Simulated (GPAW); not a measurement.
## Screening of a field by 1T-IrO2 monolayer

Aim: the dipole that a field along the normal induces in 1T-IrO2 monolayer.

Program: GPAW 26.7.0. Level of theory: GPAW, PAW setups; layer in a repeated cell with vacuum, relaxation of atoms and in-plane cell, in the first sound run; inputs show where later runs differ. Results are calculated unless marked as measured.

This is a report of a sequence of runs, with most program output left out.

## (1) Set-up

The cell holds 3 atoms: 2 O and 1 Ir. Cell: a = 2.810 Å, b = 2.810 Å, c = 18.161 Å, α = 90.0°, β = 90.0°, γ = 120.0°. Vacuum lies along c.

## (2) Relaxing the atoms

Forces are removed first; all later runs use this geometry.

The input, run.py:

```python
import json
import numpy as np
from ase import Atoms
from ase.filters import FrechetCellFilter
from ase.optimize import BFGS
from gpaw import GPAW, PW

slab = Atoms(
    ['O', 'Ir', 'O'],
    positions=[
        [1.40480, 0.81106, 8.00000],
        [0.00000, 0.00000, 9.08042],
        [-0.00000, 1.62213, 10.16084]],
    cell=[[2.80961, 0.0, 0.0], [-1.4048, 2.43319, 0.0], [0.0, 0.0, 18.1608]],
    pbc=[True, True, True])

slab.calc = GPAW(mode=PW(600), xc='PBE', kpts={'size': (12, 12, 1), 'gamma': True},
                 occupations={'name': 'fermi-dirac', 'width': 0.05}, nbands='160%',
                 convergence={'density': 1e-05}, maxiter=200,
                 symmetry={'tolerance': 1e-3}, txt='slab.txt')
result = {}
# The in-plane cell is free; stress needs a cell that repeats along all three vectors
path = []
opt = BFGS(FrechetCellFilter(slab, mask=[1, 1, 0, 0, 0, 1]), maxstep=0.2)
opt.attach(lambda: path.append((slab.get_potential_energy(), slab.positions.tolist(), slab.get_forces().tolist())))
result['relaxed'] = bool(opt.run(fmax=0.02, steps=45))
result['path'] = path
result['cell'] = slab.cell.tolist()
print('in-plane lattice', slab.cell.cellpar().round(4)[[0, 1, 5]])
energy = slab.get_potential_energy()
fermi = slab.calc.get_fermi_level()
v = slab.calc.get_electrostatic_potential().mean((0, 1)) - fermi
n = slab.calc.get_pseudo_density().mean((0, 1))
L = slab.cell[2, 2]
z = np.arange(len(v)) * L / len(v)
low, high = slab.positions[:, 2].min(), slab.positions[:, 2].max()
below, above = np.interp([low - 5.8, high + 5.8], z, v)
slopes = [np.interp(x, z, np.gradient(v, z)) for x in (low - 5.8, high + 5.8)]
eps = np.array([[slab.calc.get_eigenvalues(k, s) for k in range(len(slab.calc.get_ibz_k_points()))]
                for s in range(slab.calc.get_number_of_spins())]) - fermi
top, bottom = eps[eps < 0].max(), eps[eps > 0].min()
dipole = slab.get_dipole_moment()[2]
print(f'energy {energy:.4f} eV, Fermi level {fermi:.4f} eV, dipole {dipole:.5f} e A')
print(f'potential 5.8 A off the faces, from the Fermi level: lower {below:.4f} eV, upper {above:.4f} eV')
print(f'slope of the potential there: lower {slopes[0]:.5f}, upper {slopes[1]:.5f} eV/A')
print(f'nearest levels on the mesh: {top:.4f} and {bottom:.4f} eV')
print('magnetic moment', round(slab.get_magnetic_moment(), 3))
result.update(energy=energy, fermi=fermi, dipole=dipole, below=below, above=above, slopes=slopes, edges=[top, bottom],
              z=z.tolist(), v=v.tolist(), n=n.tolist(), positions=slab.positions.tolist(),
              forces=slab.get_forces(apply_constraint=False).tolist(), moments=slab.get_magnetic_moments().tolist())
json.dump(result, open('result.json', 'w'))
```

Launch:

```
$ OMP_NUM_THREADS=1 OPENBLAS_NUM_THREADS=1 python run.py
```

Wall time 5.1 min (1 thread of Intel Xeon at 2.60GHz (Ice Lake), shared host); peak memory 0.36 GiB.

This run has no spin polarisation, although Ir can carry a moment.

Numbers from this step:

```yaml
dipole_along_the_normal: 4.14e-4 e·Å
levels_nearest_the_fermi_level_on_the_mesh: -0.01651, 0.1143 eV from the Fermi level
```

Table of electrostatic potential energy of an electron (without an applied field's), less the Fermi level, planar mean by z:

z (Å), electrostatic potential energy of an electron (without an applied field's), less the Fermi level, planar mean (eV) and a bar from the least value:
```
      0.0        6.3 ##############################
      0.5        6.3 ##############################
      1.0        6.3 ##############################
      1.5        6.3 ##############################
      2.0        6.3 ##############################
      2.5        6.3 ##############################
      3.0        6.3 ##############################
      3.5        6.3 ##############################
      4.0        6.3 ##############################
      4.5        6.3 ##############################
      5.0        6.3 ##############################
      5.5        6.3 ##############################
      6.0        6.3 ##############################
      6.5        6.3 ##############################
      7.0        6.0 ##############################
      7.5        3.9 ############################
      8.0       -7.6 ################
      8.5      -13.4 ##########
      9.0      -23.5 
      9.5      -16.2 #######
     10.0      -12.0 ############
     10.5        1.9 ##########################
     11.0        5.7 #############################
     11.5        6.2 ##############################
     12.0        6.3 ##############################
     12.5        6.3 ##############################
     13.0        6.3 ##############################
     13.5        6.3 ##############################
     14.0        6.3 ##############################
     14.5        6.3 ##############################
     15.0        6.3 ##############################
     15.5        6.3 ##############################
     16.0        6.3 ##############################
     16.5        6.3 ##############################
     17.0        6.3 ##############################
     17.5        6.3 ##############################
     18.0        6.3 ##############################
```

Table of pseudo valence density, planar mean by z:

| z (Å) | pseudo valence density, planar mean (e/Å³) |
| --- | --- |
| 5.5 | 1.2e-4 |
| 6.0 | 7.1e-4 |
| 6.5 | 0.00441 |
| 7.0 | 0.0292 |
| 7.5 | 0.202 |
| 8.0 | 0.843 |
| 8.5 | 1.04 |
| 9.0 | 1.77 |
| 9.5 | 1.16 |
| 10.0 | 1.00 |
| 10.5 | 0.360 |
| 11.0 | 0.0545 |
| 11.5 | 0.00804 |
| 12.0 | 0.00128 |
| 12.5 | 2.1e-4 |
| 13.0 | 3.7e-5 |

The relaxation lowered the energy of the cell by 1.24 eV (energies extrapolated to zero smearing; the optimiser's log prints free energies). The largest force left on a free atom is 0.0022 eV/Å.

## (3) Plane waves, PBE

With the geometry fixed, the planar mean of the potential gives the vacuum level on each side.

This step: GPAW, PAW setups; slab in vacuum (GPAW 26.7.0).

The cell differs from the one that the last finished run ended in (c 18.161 → 17.838 Å).

Edit run.py of step 2 so:

```diff
@@ -3,4 +3,2 @@
 from ase import Atoms
-from ase.filters import FrechetCellFilter
-from ase.optimize import BFGS
 from gpaw import GPAW, PW
@@ -10,21 +8,14 @@
     positions=[
-        [1.40480, 0.81106, 8.00000],
-        [0.00000, 0.00000, 9.08042],
-        [-0.00000, 1.62213, 10.16084]],
-    cell=[[2.80961, 0.0, 0.0], [-1.4048, 2.43319, 0.0], [0.0, 0.0, 18.1608]],
-    pbc=[True, True, True])
+        [1.55379, 0.89708, 8.00000],
+        [0.00000, 0.00000, 8.91888],
+        [-0.00000, 1.79417, 9.83775]],
+    cell=[[3.10759, -0.0, 0.0], [-1.55379, 2.69125, 0.0], [0.0, 0.0, 17.8378]],
+    pbc=[True, True, False])
 
-slab.calc = GPAW(mode=PW(600), xc='PBE', kpts={'size': (12, 12, 1), 'gamma': True},
+slab.calc = GPAW(mode=PW(500), xc='PBE', kpts={'size': (12, 12, 1), 'gamma': True},
                  occupations={'name': 'fermi-dirac', 'width': 0.05}, nbands='160%',
                  convergence={'density': 1e-05}, maxiter=200,
+                 poissonsolver={'dipolelayer': 'xy'},
                  symmetry={'tolerance': 1e-3}, txt='slab.txt')
 result = {}
-# The in-plane cell is free; stress needs a cell that repeats along all three vectors
-path = []
-opt = BFGS(FrechetCellFilter(slab, mask=[1, 1, 0, 0, 0, 1]), maxstep=0.2)
-opt.attach(lambda: path.append((slab.get_potential_energy(), slab.positions.tolist(), slab.get_forces().tolist())))
-result['relaxed'] = bool(opt.run(fmax=0.02, steps=45))
-result['path'] = path
-result['cell'] = slab.cell.tolist()
-print('in-plane lattice', slab.cell.cellpar().round(4)[[0, 1, 5]])
 energy = slab.get_potential_energy()
```

Wall time 28 s (1 thread); peak memory 0.21 GiB.

Numbers from this step:

- dipole along the normal: -3.88e-4 e·Å
- levels nearest the Fermi level on the mesh: -0.01684, 0.1152 eV from the Fermi level
- upper work function: 6.332 eV
- lower work function: 6.323 eV

Electrostatic potential energy of an electron (without an applied field's), less the Fermi level, planar mean against z:

```csv
z (Å),"electrostatic potential energy of an electron (without an applied field's), less the Fermi level, planar mean (eV)"
0.0,6.33
0.5,6.32
1.0,6.32
1.5,6.32
2.0,6.32
2.5,6.32
3.0,6.32
3.5,6.32
4.0,6.32
4.5,6.32
5.0,6.32
5.5,6.32
6.0,6.30
6.5,6.21
7.0,5.65
7.5,1.88
8.0,-12.1
8.5,-16.2
9.0,-23.5
9.5,-13.4
10.0,-7.63
10.5,3.96
11.0,5.96
11.5,6.27
12.0,6.32
12.5,6.33
13.0,6.33
13.5,6.33
14.0,6.33
14.5,6.33
15.0,6.33
15.5,6.33
16.0,6.33
16.5,6.33
17.0,6.33
17.5,6.33
```

Table of pseudo valence density, planar mean by z:

z (Å), pseudo valence density, planar mean (e/Å³) and a bar:
```
      5.0       0.00 
      5.5       0.00 
      6.0       0.00 
      6.5       0.01 
      7.0       0.05 #
      7.5       0.36 ######
      8.0       1.01 #################
      8.5       1.18 ####################
      9.0       1.73 ##############################
      9.5       1.04 ##################
     10.0       0.84 ###############
     10.5       0.20 ####
     11.0       0.03 
     11.5       0.00 
     12.0       0.00 
     12.5       0.00
```

The potential is flat to 9.4e-4 eV/Å where it is read, so the vacuum is wide enough.

## (4) Field on

A uniform field along the normal polarises the slab; the atoms stay fixed, so this is the electronic response alone.

Edit run.py of step 3 so:

```diff
@@ -4,2 +4,3 @@
 from gpaw import GPAW, PW
+from gpaw.external import ConstantElectricField
 
@@ -18,2 +19,3 @@
                  poissonsolver={'dipolelayer': 'xy'},
+                 external=ConstantElectricField(-0.2, [0, 0, 1]),
                  symmetry={'tolerance': 1e-3}, txt='slab.txt')
```

Run time: 1.7 min. Hardware: 1 thread; peak memory 0.35 GiB.

This step gave:

- dipole along the normal: -0.02739 e·Å
- levels nearest the Fermi level on the mesh: -0.01319, 0.1151 eV from the Fermi level
- potential below the slab, the applied field's own ramp left out: 6.032 eV from the Fermi level
- potential above the slab, the applied field's own ramp left out: 6.625 eV from the Fermi level

The electrostatic potential energy of an electron (without an applied field's), less the Fermi level, planar mean by z:

```csv
z (Å),"electrostatic potential energy of an electron (without an applied field's), less the Fermi level, planar mean (eV)"
0.0,6.33
0.5,6.03
1.0,6.03
1.5,6.03
2.0,6.03
2.5,6.03
3.0,6.03
3.5,6.03
4.0,6.03
4.5,6.03
5.0,6.03
5.5,6.03
6.0,6.01
6.5,5.93
7.0,5.38
7.5,1.65
8.0,-12.3
8.5,-16.3
9.0,-23.5
9.5,-13.3
10.0,-7.44
10.5,4.21
11.0,6.24
11.5,6.56
12.0,6.61
12.5,6.62
13.0,6.62
13.5,6.62
14.0,6.62
14.5,6.62
15.0,6.62
15.5,6.62
16.0,6.63
16.5,6.63
17.0,6.63
17.5,6.58
```

Force by atom:

```
atom  x (eV/Å)  y (eV/Å)  z (eV/Å)   size
  O1     0.000     0.000     0.063  0.063
 Ir2     0.000     0.000    -0.105  0.105
  O3     0.000     0.000     0.043  0.043
```

The dipole is now -0.0274 e Å, against -3.9e-4 in the run without a field.

## (5) Field on

Edit run.py of step 4 so:

```diff
@@ -19,3 +19,3 @@
                  poissonsolver={'dipolelayer': 'xy'},
-                 external=ConstantElectricField(-0.2, [0, 0, 1]),
+                 external=ConstantElectricField(-0.1, [0, 0, 1]),
                  symmetry={'tolerance': 1e-3}, txt='slab.txt')
```

Elapsed: 1.7 min, on 1 thread; peak memory 0.35 GiB.

Numbers from this step:

| Quantity | Value |
| --- | --- |
| dipole along the normal | -0.01369 e·Å |
| levels nearest the Fermi level on the mesh | -0.01602, 0.1151 eV from the Fermi level |
| potential below the slab, the applied field's own ramp left out | 6.180 eV from the Fermi level |
| potential above the slab, the applied field's own ramp left out | 6.476 eV from the Fermi level |

The electrostatic potential energy of an electron (without an applied field's), less the Fermi level, planar mean by z:

z (Å), electrostatic potential energy of an electron (without an applied field's), less the Fermi level, planar mean (eV) and a bar from the least value:
```
        0        6.3 ##############################
        1        6.2 ##############################
        2        6.2 ##############################
        3        6.2 ##############################
        4        6.2 ##############################
        5        6.2 ##############################
        6        6.2 ##############################
        7        5.5 #############################
        8      -12.2 ###########
        9      -23.5 
       10       -7.5 ################
       11        6.1 ##############################
       12        6.5 ##############################
       13        6.5 ##############################
       14        6.5 ##############################
       15        6.5 ##############################
       16        6.5 ##############################
       17        6.5 ##############################
```

Force by atom:

| atom | x (eV/Å) | y (eV/Å) | z (eV/Å) | size |
| --- | --- | --- | --- | --- |
| O1 | 0.0000 | 0.0000 | 0.0368 | 0.0368 |
| Ir2 | -0.0002 | 0.0000 | -0.0528 | 0.0528 |
| O3 | 0.0001 | 0.0000 | 0.0162 | 0.0162 |

The dipole is now -0.0137 e Å, against -3.9e-4 in the run without a field.

## (6) Field on

Edit run.py of step 5 so:

```diff
@@ -19,3 +19,3 @@
                  poissonsolver={'dipolelayer': 'xy'},
-                 external=ConstantElectricField(-0.1, [0, 0, 1]),
+                 external=ConstantElectricField(-0.05, [0, 0, 1]),
                  symmetry={'tolerance': 1e-3}, txt='slab.txt')
```

Run time: 1.7 min. Hardware: 1 thread; peak memory 0.36 GiB.

## (7) Field on

Edit run.py of step 6 so:

```diff
@@ -19,3 +19,3 @@
                  poissonsolver={'dipolelayer': 'xy'},
-                 external=ConstantElectricField(-0.05, [0, 0, 1]),
+                 external=ConstantElectricField(0.05, [0, 0, 1]),
                  symmetry={'tolerance': 1e-3}, txt='slab.txt')
```

Run time: 1.7 min. Hardware: 1 thread; peak memory 0.35 GiB.

Electrostatic potential energy of an electron (without an applied field's), less the Fermi level, planar mean against z:

```
z (Å)  electrostatic potential energy of an electron (without an applied field's), less the Fermi level, planar mean (eV)
    0                                                                                                                6.33
    1                                                                                                                6.40
    2                                                                                                                6.40
    3                                                                                                                6.40
    4                                                                                                                6.40
    5                                                                                                                6.40
    6                                                                                                                6.38
    7                                                                                                                5.72
    8                                                                                                               -12.0
    9                                                                                                               -23.5
   10                                                                                                               -7.68
   11                                                                                                                5.89
   12                                                                                                                6.24
   13                                                                                                                6.25
   14                                                                                                                6.25
   15                                                                                                                6.25
   16                                                                                                                6.25
   17                                                                                                                6.25
```

## (8) In a field

Edit run.py of step 7 so:

```diff
@@ -19,3 +19,3 @@
                  poissonsolver={'dipolelayer': 'xy'},
-                 external=ConstantElectricField(0.05, [0, 0, 1]),
+                 external=ConstantElectricField(0.1, [0, 0, 1]),
                  symmetry={'tolerance': 1e-3}, txt='slab.txt')
```

Run time: 100 s. Hardware: 1 thread; peak memory 0.35 GiB.

The dipole is now 0.0137 e Å, against -3.9e-4 in the run without a field.

## (9) In a field

Edit run.py of step 8 so:

```diff
@@ -19,3 +19,3 @@
                  poissonsolver={'dipolelayer': 'xy'},
-                 external=ConstantElectricField(0.1, [0, 0, 1]),
+                 external=ConstantElectricField(0.2, [0, 0, 1]),
                  symmetry={'tolerance': 1e-3}, txt='slab.txt')
```

Wall time 100 s (1 thread); peak memory 0.35 GiB.

The dipole is now 0.0274 e Å, against -3.9e-4 in the run without a field.

(Continued in part 2 of 2.)

[Logs are printed without paths, hosts, clocks, repeated set-up lines and the standing remarks that a program may print on its own settings, such as how far it seeks lower states.]

[Hosts, paths, dates, database ids (printed as entryN), source tags and the programs' standing remarks are cut or masked in the printed files.]
